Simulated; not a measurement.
Records of electronic-structure calculations.

**Simulated STM of Ir(110)-(2x1)-S added row**

The cell holds 10 atoms: 9 Ir and 1 S. Its edges and angles: a = 3.840 Å, b = 5.431 Å, c = 23.331 Å, α = 90.0°, β = 90.0°, γ = 90.0°. Vacuum lies along c.

* method: plane-wave DFT, LDA, built-in PAW; Tersoff-Hamann images (and 3 further levels or steps)
* program: unnamed code
* settings of one run: cutoff 420 eV, 16×12×1 k-mesh, Fermi-Dirac occupations, smearing width 0.05 eV, surface Ir(110)-(2x1)-S added row, biases (-0.2, -0.7, -1.5, 0.2, 0.7, 1.5) V, heights (3, 4.5) Å
* cost: 6 runs, 5.7 min in all on 4 threads of Intel Xeon 6975P-C (Granite Rapids), shared host (the runs of this entry)
* notes: This run has no spin polarisation although its electron count is odd. The program’s warnings: published levels not confirmed and xc potential rough in thin density. The in-plane cell was held at the value typed in, not relaxed. Spin-orbit coupling is left out, which matters for the bands of elements this heavy.
* work function: 5.11 eV
* filled states, sample bias -0.2 V, setpoint the mean density at 3 Å: corrugation 1.2 Å, highest over S
* filled states, sample bias -0.2 V, setpoint the mean density at 4.5 Å: corrugation 0.77 Å, highest over S
* filled states, sample bias -0.7 V, setpoint the mean density at 3 Å: corrugation 1.3 Å, highest over S
* filled states, sample bias -0.7 V, setpoint the mean density at 4.5 Å: corrugation 0.85 Å, highest over S
* filled states, sample bias -1.5 V, setpoint the mean density at 3 Å: corrugation 1.3 Å, highest over S
* filled states, sample bias -1.5 V, setpoint the mean density at 4.5 Å: corrugation 0.84 Å, highest over S
* empty states, sample bias +0.2 V, setpoint the mean density at 3 Å: corrugation 1.3 Å, highest over S
* empty states, sample bias +0.2 V, setpoint the mean density at 4.5 Å: corrugation 0.87 Å, highest over S
* empty states, sample bias +0.7 V, setpoint the mean density at 3 Å: corrugation 1.3 Å, highest over S
* empty states, sample bias +0.7 V, setpoint the mean density at 4.5 Å: corrugation 0.62 Å, highest over S
* empty states, sample bias +1.5 V, setpoint the mean density at 3 Å: corrugation 1.5 Å, highest over S
* empty states, sample bias +1.5 V, setpoint the mean density at 4.5 Å: corrugation 0.72 Å, highest over S

The bright spots lie over S in the filled states and over S in the empty states, with corrugations from 0.62 to 1.5 Å. Between 3 and 5 Å the density falls as exp(−2κz) with κ from 1.21 to 1.40 Å⁻¹, so the current drops by a factor of 11 to 16 per ångström.

[Hosts, paths, dates, database ids (printed as entryN), source tags and the programs' standing remarks are cut or masked in the printed files.]
